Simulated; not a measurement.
# Simulated STM of Pb(100)-(3x1) missing row, part 3 of 3

What would an STM show on Pb(100)-(3x1) missing row at several biases?

Plane-wave DFT, PBE-D3(BJ), built-in PAW (the session's first sound run).

So far, work function, upper face (eV): step 2 (relaxing the slab) 3.74.

## 3. Images and spectra (continued)

Level of this step: plane-wave DFT, PBE-D3(BJ), built-in PAW; Tersoff-Hamann images.

Band density in the ca plane at fractional y = 0.500, with atoms of Pb within 0.2 Å of it.

Ten steps, logarithmic in the rise over the least value, from '0' (0.000 Å⁻³) to '9' (0.054 Å⁻³), each cell a mean:
```
01124567788888776666778887777777776542110000
01234578887888876667899887777777665432100000
01235688878789877667898887677766554321100000
01235789899979887667898999677765443211000000
01235789899879887667898888787654332110000000
01235689987788877666788877887643221100000000
01234578888888777666667788876543211000000000
01134567777777777665556777776542210000000000
01234567887777777665566778776543210000000000
01234678988888877666677888876543211000000000
01235689988789887666788777887654321100000000
01235789899979887667898898787655432211000000
01235689889979887667898998677765544321000000
01234678877789877667899876777776655432100000
01124567888888776667788887777777765432100000
01123567788887776666677777777777776542110000
01123567888888776665667777777777776542110000
01134578888888876655678887777777765532110000
01234678878788876656788877676666655432100000
01235689799978876656898768666666554432100000
01234688889878876656798777666666655432100000
01234678888888876655788877777776665432110000
01124567888888776655677877777777766542110000
01123567788887776666667777777777776542110000
```
Columns run along c (16.0 Å, from fractional 0.20 to 0.85 of the cell), rows up along a (10.5 Å). Atoms in or near the plane, at fractional coordinates: Pb at (0.35, 0.17), Pb at (0.35, 0.50), Pb at (0.35, 0.83), Pb at (0.55, 0.17), Pb at (0.56, 0.49), Pb at (0.56, 0.84).

By hand: a state at energy E under a flat barrier decays with κ = 0.512 √(barrier in eV) Å⁻¹. For the window at +0.05 V the mean barrier is 3.72 − (+0.03) = 3.70 eV, so κ = 0.99 Å⁻¹ for states at the zone centre; the fit gives 1.12 Å⁻¹. It is larger, as for states with momentum along the surface, which decay faster.

Over the biases and setpoints the corrugation runs from 0.74 to 2.2 Å.

## 4. Another functional: hamiltonian.xc = "r2scan"

This step: plane-wave DFT, r2SCAN, built-in PAW; Tersoff-Hamann images, but for the change named below.

The geometry is kept and the functional is r2SCAN; other changes against the main runs: but for the change named below files, cutoff 420 → 500 and no dispersion term, which doesn't act on the electrons.

The input, input.yaml:

```yaml
crystal:
  lattice:
    - [10.5005357006, 0.0, 0.0]
    - [0.0, 3.5001785669, 0.0]
    - [0.0, 0.0, 24.425]
  atoms:
    - { symbol: Pb, position: [0.1666666667, 0.5, 0.3480040942] }
    - { symbol: Pb, position: [0.5000000017, 0.5, 0.3480040942] }
    - { symbol: Pb, position: [0.8333333317, 0.5, 0.3480040942] }
    - { symbol: Pb, position: [1.7e-09, 0.0, 0.4493346981] }
    - { symbol: Pb, position: [0.3333333317, 0.0, 0.4493346981] }
    - { symbol: Pb, position: [0.6666666667, 0.0, 0.4493346981] }
    - { symbol: Pb, position: [0.1666666667, 0.5, 0.5531412267] }
    - { symbol: Pb, position: [0.4943814728, 0.5, 0.5559708772] }
    - { symbol: Pb, position: [0.8389518605, 0.5, 0.5559708772] }
    - { symbol: Pb, position: [0.0063792159, 0.0, 0.6502406342] }
    - { symbol: Pb, position: [0.3269541175, 0.0, 0.6502406342] }
kpoints:
  mp_grid: { grid: [6, 18, 1] }
hamiltonian:
  xc: r2scan
scf:
  occupations: { method: fermi_dirac, width: 0.05 }
  convergence: { dr2_threshold: 1.0e-09 }
  n_extra_bands: 23
efield:
  axis: 3
  dipole_correction: true
  ramp_position: 0.97
  ramp_width: 0.06
output:
  band_densities: [{ e_range: [-0.4, 0] }, { e_range: [0, 0.4] }]
  write_potential: true
  write_density: true
  volumetric_format: npy
```

Started as:

```
$ dft run input.yaml --threads 4 --pin off --max-ram 6144MiB --backend cpu --events-out ev --progress --plain --runs-dir out
```

Numbers of over 12 decimals in the logs are rounded to 6 here.

The program printed:

```text
[...]
Crystal: 11 atoms, lattice volume = 897.710 Å³
Basis set: ecut = 500 eV, 22751 PW (Γ), exchange–correlation on 320×108×720 points (64 copies of the dense FFT grid, shifted against one another)
Bands: 100, of which v1, the nominal top of the filled ones, is band 77 counted from 1 (76 counted from 0)
Symmetry: 4 space group operations
[...]
k-points: 40 of 108
[...]
SCF iter   1: F=—  HF=-131127.840405 eV  |F-HF|=—  |Δ(HF+E_count)|=         —  Δρ=4.32e-3  dr2=1.47e-1  dr2_τ=1.10e-2  ethr=1.77e-3  p=-0.004 e·Å  D=-7.60e-4 V/Å  ΔV_dip=0.02 eV  dr2_dipole=4.32e-4  V_vac-E_F(+/−)=3.69/3.67 eV  ⟨swp⟩=6.5  Hψ=16147  notcnv=0  defer=267
[...]
SCF iter  10: F=-131127.848553 eV  HF=-131127.848553 eV  |F-HF|=2.62e-10  |Δ(HF+E_count)|=   2.04e-9  Δρ=1.88e-7  dr2=8.07e-10  dr2_τ=2.28e-11  ethr=1.00e-12  p=0.005 e·Å  D=9.58e-4 V/Å  ΔV_dip=-0.02 eV  dr2_dipole=5.24e-11  V_vac-E_F(+/−)=3.79/3.81 eV  ⟨swp⟩=14.0  Hψ=23505  notcnv=0
SCF 1 converged in 10 iterations: F = -131127.848553 eV  dr2 = 8.07e-10
[...]
WARN: The input density's exchange-correlation potential varies sharply where the density is thin. Do not read a vacuum level from v_tot or v_xc, or from such a field of the output density. On a cell that repeats whose density bears no net charge and no dipole along the vacuum's axis use v_es (v_loc + v_h of the components); under efield.dipole_correction with no amplitude use v_es + v_field, which holds any external [...]
SCF converged after 10 iterations
Free energy (F): -131127.848553 eV
[...]
Internal energy: -131127.811144 eV  (E = F + TS)
E sigma→0 (E₀):  -131127.829848 eV
Entropy (-TS):   -0.037408 eV (-3.401 meV/atom)
Fermi energy:    1.682896 eV
Dipole field:    D = 0.000954 V/Å  (p = 0.004731 e·Å, saw-weighted, corrected)
Work function:   Φ+ = 3.7893 eV   Φ− = 3.8126 eV
[...]
--- Band table (eV; the first three rows and the last of 40) ---
  k-point 0: bands = [... 73 lower, 0.7916, 1.1369, 1.6259, 2.3479, 3.3205, 3.4416, 3.5428, 4.2911, ... 19 higher]
  k-point 1: bands = [... 73 lower, 0.8140, 1.1670, 1.6176, 2.3613, 3.3005, 3.4249, 3.4631, 3.9225, ... 19 higher]
  k-point 2: bands = [... 73 lower, 0.8548, 1.2506, 1.5516, 2.3813, 2.8954, 3.1403, 3.2343, 3.5286, ... 19 higher]
  k-point 39: bands = [... 73 lower, -0.3168, -0.2379, -0.1478, -0.0961, 0.9858, 1.7559, 2.4837, 2.5954, ... 19 higher]
--- Band densities, each state counted as filled ---
  window                                       electrons  max residual (eV)  cut levels
  e_range: [-0.4, 0]                            2.055556             4.0e-6           0
  e_range: [0, 0.4]                             2.296296             2.1e-5           0
```

Elapsed: 2.7 min, on 4 threads of AMD EPYC 7R13 (Zen 3), shared host; peak memory 5.4 GiB; 10 min of CPU time.

Numbers from this step:

| Property | Result |
| --- | --- |
| energy at zero smearing | -131127.8298 eV |
| work function, upper face | 3.789 eV |
| work function, lower face | 3.813 eV |
| dipole along the normal | 0.004731 e·Å |
| decay constant at -0.4 V | 1.124 Å⁻¹ |
| corrugation at -0.4 V, setpoint from 3 Å | 1.856 Å |
| decay constant at +0.4 V | 1.084 Å⁻¹ |
| step between the vacuum levels | -0.02329 eV |

The work function comes to 3.79 eV, +0.07 eV from the first level.

## 5. Another functional: hamiltonian.xc = "rpbe"

This step: plane-wave DFT, RPBE, built-in PAW; Tersoff-Hamann images, but for the change named below.

The geometry is kept and the functional is RPBE; other changes against the main runs: but for the change named below files and no dispersion term, which doesn't act on the electrons.

input.yaml: that of step 4 with these lines changed.

```diff
@@ -20,3 +20,3 @@
 hamiltonian:
-  xc: r2scan
+  xc: rpbe
 scf:
```

The program printed:

```text
[...]
Crystal: 11 atoms, lattice volume = 897.710 Å³
Basis set: ecut = 420 eV, 17545 PW (Γ)
Bands: 100, of which v1, the nominal top of the filled ones, is band 77 counted from 1 (76 counted from 0)
Symmetry: 4 space group operations
[...]
k-points: 40 of 108
[...]
SCF iter   1: F=—  HF=-131137.233566 eV  |F-HF|=—  |Δ(HF+E_count)|=         —  Δρ=1.63e-3  dr2=4.84e-2  ethr=1.77e-3  p=-0.004 e·Å  D=-7.60e-4 V/Å  ΔV_dip=0.02 eV  dr2_dipole=1.71e-3  V_vac-E_F(+/−)=3.48/3.46 eV  ⟨swp⟩=6.5  Hψ=16245  notcnv=0  defer=240
[...]
SCF iter  10: F=-131137.231644 eV  HF=-131137.231644 eV  |F-HF|=4.66e-10  |Δ(HF+E_count)|=  7.28e-10  Δρ=1.80e-7  dr2=8.73e-10  ethr=1.00e-12  p=0.004 e·Å  D=8.43e-4 V/Å  ΔV_dip=-0.02 eV  dr2_dipole=1.66e-11  V_vac-E_F(+/−)=3.59/3.61 eV  ⟨swp⟩=15.1  Hψ=20787  notcnv=0
SCF 1 converged in 10 iterations: F = -131137.231644 eV  dr2 = 8.73e-10
[...]
SCF converged after 10 iterations
Free energy (F): -131137.231644 eV
[...]
Internal energy: -131137.190768 eV  (E = F + TS)
E sigma→0 (E₀):  -131137.211206 eV
Entropy (-TS):   -0.040876 eV (-3.716 meV/atom)
Fermi energy:    1.891643 eV
Dipole field:    D = 0.000840 V/Å  (p = 0.004168 e·Å, saw-weighted, corrected)
Work function:   Φ+ = 3.5853 eV   Φ− = 3.6058 eV
[...]
--- Band table (eV; the first three rows and the last of 40) ---
  k-point 0: bands = [... 73 lower, 1.0747, 1.3557, 1.8313, 2.4735, 3.4286, 3.5159, 3.5462, 4.4196, ... 19 higher]
  k-point 1: bands = [... 73 lower, 1.0964, 1.3853, 1.8260, 2.4871, 3.4107, 3.4471, 3.5401, 4.0439, ... 19 higher]
  k-point 2: bands = [... 73 lower, 1.1354, 1.4683, 1.7708, 2.5094, 2.9855, 3.2682, 3.3632, 3.6089, ... 19 higher]
  k-point 39: bands = [... 73 lower, -0.0057, 0.0528, 0.1455, 0.2583, 1.2482, 1.9845, 2.6795, 2.7073, ... 19 higher]
--- Band densities, each state counted as filled ---
  window                                       electrons  max residual (eV)  cut levels
  e_range: [-0.4, 0]                            2.240741             4.8e-6           0
  e_range: [0, 0.4]                             2.370370             3.1e-5           0
```

Elapsed: 1.7 min, on 4 threads; peak memory 4.5 GiB; 6.6 min of CPU time.

This step gave:

| Quantity | Value |
| --- | --- |
| energy at zero smearing | -131137.2112 eV |
| work function, upper face | 3.585 eV |
| work function, lower face | 3.606 eV |
| dipole along the normal | 0.004168 e·Å |
| decay constant at -0.4 V | 1.045 Å⁻¹ |
| decay constant at +0.4 V | 1.010 Å⁻¹ |
| step between the vacuum levels | -0.02052 eV |

The work function comes to 3.59 eV, -0.14 eV from the first level.

## 6. The same run with other settings

This step: plane-wave DFT, PBE-D3(BJ), built-in PAW; Tersoff-Hamann images.

A run with a changed input: it repeats the earlier run that gave the images with kpoints.mp_grid.grid from [6, 18, 1] to [2, 4, 1]; its output block differs too.

input.yaml: that of step 5 with these lines changed.

```diff
@@ -18,5 +18,6 @@
 kpoints:
-  mp_grid: { grid: [6, 18, 1] }
+  mp_grid: { grid: [2, 4, 1] }
 hamiltonian:
-  xc: rpbe
+  xc: pbe
+  dispersion: d3bj
 scf:
```

The program printed:

```text
[...]
Crystal: 11 atoms, lattice volume = 897.710 Å³
Basis set: ecut = 420 eV, 17545 PW (Γ)
Bands: 100, of which v1, the nominal top of the filled ones, is band 77 counted from 1 (76 counted from 0)
Symmetry: 4 space group operations
[...]
k-points: 6 of 8
[...]
SCF iter   1: F=—  HF=-130971.914016 eV  |F-HF|=—  |Δ(HF+E_count)|=         —  Δρ=1.73e-3  dr2=1.59e-1  ethr=1.77e-3  p=-0.004 e·Å  D=-7.60e-4 V/Å  ΔV_dip=0.02 eV  dr2_dipole=2.89e-2  V_vac-E_F(+/−)=3.59/3.57 eV  ⟨swp⟩=6.7  Hψ=2419  notcnv=0  defer=35
[...]
SCF iter  10: F=-130971.900372 eV  HF=-130971.900372 eV  |F-HF|=7.28e-11  |Δ(HF+E_count)|=   3.22e-9  Δρ=1.65e-7  dr2=4.56e-10  ethr=1.00e-12  p=0.014 e·Å  D=2.73e-3 V/Å  ΔV_dip=-0.07 eV  dr2_dipole=4.49e-11  V_vac-E_F(+/−)=3.76/3.82 eV  ⟨swp⟩=16.0  Hψ=3005  notcnv=0
SCF 1 converged in 10 iterations: F = -130971.900372 eV  dr2 = 4.56e-10
[...]
SCF converged after 10 iterations
Free energy (F): -130971.900372 eV
[...]
Internal energy: -130971.836143 eV  (E = F + TS)
E sigma→0 (E₀):  -130971.868258 eV
Entropy (-TS):   -0.064229 eV (-5.839 meV/atom)
Fermi energy:    1.729549 eV
Dipole field:    D = 0.002721 V/Å  (p = 0.013498 e·Å, saw-weighted, corrected)
Work function:   Φ+ = 3.7562 eV   Φ− = 3.8227 eV
[...]
--- Band table (eV; the first three rows and the last of 6) ---
  k-point 0: bands = [... 73 lower, 0.9139, 1.1551, 1.6449, 2.2899, 3.2618, 3.3642, 3.4040, 4.2436, ... 19 higher]
  k-point 1: bands = [... 73 lower, 0.8760, 1.1331, 1.4215, 1.4896, 1.6332, 1.7119, 2.0118, 2.1817, ... 19 higher]
  k-point 2: bands = [... 73 lower, -0.2463, -0.2336, -0.1240, -0.1172, 1.7843, 1.9017, 1.9226, 2.1318, ... 19 higher]
  k-point 5: bands = [... 73 lower, -0.1600, -0.0845, -0.0401, 0.0854, 1.0750, 1.7950, 2.4892, 2.5339, ... 19 higher]
--- Band densities, each state counted as filled ---
  window                                       electrons  max residual (eV)  cut levels
  e_range: [-0.4, 0]                            3.250000             3.6e-6           0
  e_range: [0, 0.4]                             2.000000             4.1e-5           0
```

Elapsed: 14 s, on 4 threads; peak memory 1.8 GiB; 53 s of CPU time.

| quantity | this run | earlier run | difference |
| --- | --- | --- | --- |
| work function, upper face (eV) | 3.756 | 3.722 | 0.034 |
| work function, lower face (eV) | 3.823 | 3.755 | 0.067 |
| dipole along the normal (e·Å) | 0.01350 | 0.006785 | 0.0067 |
| decay constant at -0.4 V (Å⁻¹) | 1.098 | 1.078 | 0.020 |
| decay constant at +0.4 V (Å⁻¹) | 1.128 | 1.046 | 0.083 |

What moves beyond 0.01 in its unit (for the dipole 0.5 % and 5e-5 e·Å): dipole along the normal (+0.00671 e·Å), decay constant at +0.4 V (+0.0828 Å⁻¹), work function, lower face (+0.0674 eV), work function, upper face (+0.0344 eV) and decay constant at -0.4 V (+0.0203 Å⁻¹).

The change shows in the results, which are not taken further.

## 7. The same run with other settings: basis.xc_grid = 2 and hamiltonian.xc = "r2scan"

This step: plane-wave DFT, PBE-D3(BJ), built-in PAW; Tersoff-Hamann images, but for the change named below.

Another changed input: it repeats the earlier run that gave the images with basis.xc_grid to 2 and hamiltonian.xc from pbe to r2scan; its output block differs too.

input.yaml: that of step 6 with these lines changed.

```diff
@@ -18,5 +18,5 @@
 kpoints:
-  mp_grid: { grid: [2, 4, 1] }
+  mp_grid: { grid: [6, 18, 1] }
 hamiltonian:
-  xc: pbe
+  xc: r2scan
   dispersion: d3bj
@@ -36 +36,3 @@
   volumetric_format: npy
+basis:
+  xc_grid: 2
```

The program printed:

```text
Warning: the engine holds no damping parameters fitted to this dispersion correction and functional, so the run takes those fitted to r2scan beside the three-body term, which d3bj leaves out (hamiltonian.dispersion, under Limitations)
[...]
Crystal: 11 atoms, lattice volume = 897.710 Å³
Basis set: ecut = 500 eV, 22751 PW (Γ), exchange–correlation on 160×54×360 points (8 copies of the dense FFT grid, shifted against one another)
Bands: 100, of which v1, the nominal top of the filled ones, is band 77 counted from 1 (76 counted from 0)
Symmetry: 4 space group operations
[...]
k-points: 40 of 108
[...]
SCF iter   1: F=—  HF=-131129.212647 eV  |F-HF|=—  |Δ(HF+E_count)|=         —  Δρ=4.32e-3  dr2=1.47e-1  dr2_τ=1.10e-2  ethr=1.77e-3  p=-0.004 e·Å  D=-7.60e-4 V/Å  ΔV_dip=0.02 eV  dr2_dipole=4.32e-4  V_vac-E_F(+/−)=3.69/3.67 eV  ⟨swp⟩=6.5  Hψ=16147  notcnv=0  defer=267
[...]
SCF iter  10: F=-131129.220788 eV  HF=-131129.220788 eV  |F-HF|=3.20e-10  |Δ(HF+E_count)|=   2.07e-9  Δρ=1.88e-7  dr2=8.10e-10  dr2_τ=2.29e-11  ethr=1.00e-12  p=0.005 e·Å  D=9.58e-4 V/Å  ΔV_dip=-0.02 eV  dr2_dipole=5.29e-11  V_vac-E_F(+/−)=3.79/3.81 eV  ⟨swp⟩=13.9  Hψ=23505  notcnv=0
SCF 1 converged in 10 iterations: F = -131129.220788 eV  dr2 = 8.10e-10
[...]
SCF converged after 10 iterations
Free energy (F): -131129.220788 eV
[...]
Internal energy: -131129.183379 eV  (E = F + TS)
E sigma→0 (E₀):  -131129.202083 eV
Entropy (-TS):   -0.037408 eV (-3.401 meV/atom)
Fermi energy:    1.682896 eV
Dipole field:    D = 0.000954 V/Å  (p = 0.004731 e·Å, saw-weighted, corrected)
Work function:   Φ+ = 3.7893 eV   Φ− = 3.8126 eV
[...]
--- Band table (eV; the first three rows and the last of 40) ---
  k-point 0: bands = [... 73 lower, 0.7916, 1.1369, 1.6259, 2.3479, 3.3205, 3.4416, 3.5428, 4.2910, ... 19 higher]
  k-point 1: bands = [... 73 lower, 0.8140, 1.1670, 1.6176, 2.3613, 3.3005, 3.4249, 3.4631, 3.9225, ... 19 higher]
  k-point 2: bands = [... 73 lower, 0.8548, 1.2506, 1.5516, 2.3813, 2.8954, 3.1403, 3.2343, 3.5286, ... 19 higher]
  k-point 39: bands = [... 73 lower, -0.3168, -0.2379, -0.1478, -0.0961, 0.9858, 1.7559, 2.4837, 2.5954, ... 19 higher]
--- Band densities, each state counted as filled ---
  window                                       electrons  max residual (eV)  cut levels
  e_range: [-0.4, 0]                            2.055556             3.9e-6           0
  e_range: [0, 0.4]                             2.296296             2.1e-5           0
```

Wall time 2.6 min (4 threads); peak memory 4.6 GiB; 10 min of CPU time.

Numbers from this step:

```
energy at zero smearing        : -131129.2021 eV
work function, upper face      : 3.789 eV
work function, lower face      : 3.813 eV
dipole along the normal        : 0.004731 e·Å
decay constant at -0.4 V       : 1.124 Å⁻¹
decay constant at +0.4 V       : 1.084 Å⁻¹
step between the vacuum levels : -0.02329 eV
```

| quantity | this run | earlier run | difference |
| --- | --- | --- | --- |
| work function, upper face (eV) | 3.789 | 3.722 | 0.067 |
| work function, lower face (eV) | 3.813 | 3.755 | 0.057 |
| dipole along the normal (e·Å) | 0.004731 | 0.006785 | -0.0021 |
| decay constant at -0.4 V (Å⁻¹) | 1.124 | 1.078 | 0.047 |
| decay constant at +0.4 V (Å⁻¹) | 1.084 | 1.046 | 0.038 |

What moves beyond 0.01 in its unit (for the dipole 0.5 % and 5e-5 e·Å): dipole along the normal (-0.00205 e·Å), work function, upper face (+0.0674 eV), work function, lower face (+0.0573 eV), decay constant at -0.4 V (+0.0465 Å⁻¹) and decay constant at +0.4 V (+0.0384 Å⁻¹).

## 8. Results

```json
{
 "work function": "3.72 eV",
 "filled states, sample bias -0.05 V, setpoint the mean density at 5 Å": "corrugation 2.2 Å, highest over Pb",
 "filled states, sample bias -0.4 V, setpoint the mean density at 5 Å": "corrugation 1.6 Å, highest over Pb",
 "filled states, sample bias -1.2 V, setpoint the mean density at 5 Å": "corrugation 1.4 Å, highest 0.8 Å off the nearest upper atom (Pb)",
 "empty states, sample bias +0.05 V, setpoint the mean density at 5 Å": "corrugation 1.7 Å, highest over Pb",
 "empty states, sample bias +0.4 V, setpoint the mean density at 5 Å": "corrugation 1.3 Å, highest over Pb",
 "empty states, sample bias +1.2 V, setpoint the mean density at 5 Å": "corrugation 0.74 Å, highest over Pb"
}
```

In words: The bright spots lie over Pb or, by bias and height, over a point to the side of Pb in the filled states and over Pb in the empty states, with corrugations from 0.74 to 2.2 Å. Between 3 and 5 Å the density falls as exp(−2κz) with κ from 0.95 to 1.12 Å⁻¹, so the current drops by a factor of 6.6 to 9.4 per ångström. Windows of 0.1 eV or less hold few states of the mesh, so their images are sensitive to sampling. The Tersoff-Hamann model takes an s-wave tip and leaves out forces between tip and sample. The in-plane cell was held at the value typed in, not relaxed. Spin-orbit coupling is left out, which matters for the bands of elements this heavy.

[Logs are printed without paths, hosts, clocks, repeated set-up lines and the standing remarks that a program may print on its own settings, such as how far it seeks lower states.]

[Hosts, paths, dates, database ids (printed as entryN), source tags and the programs' standing remarks are cut or masked in the printed files.]
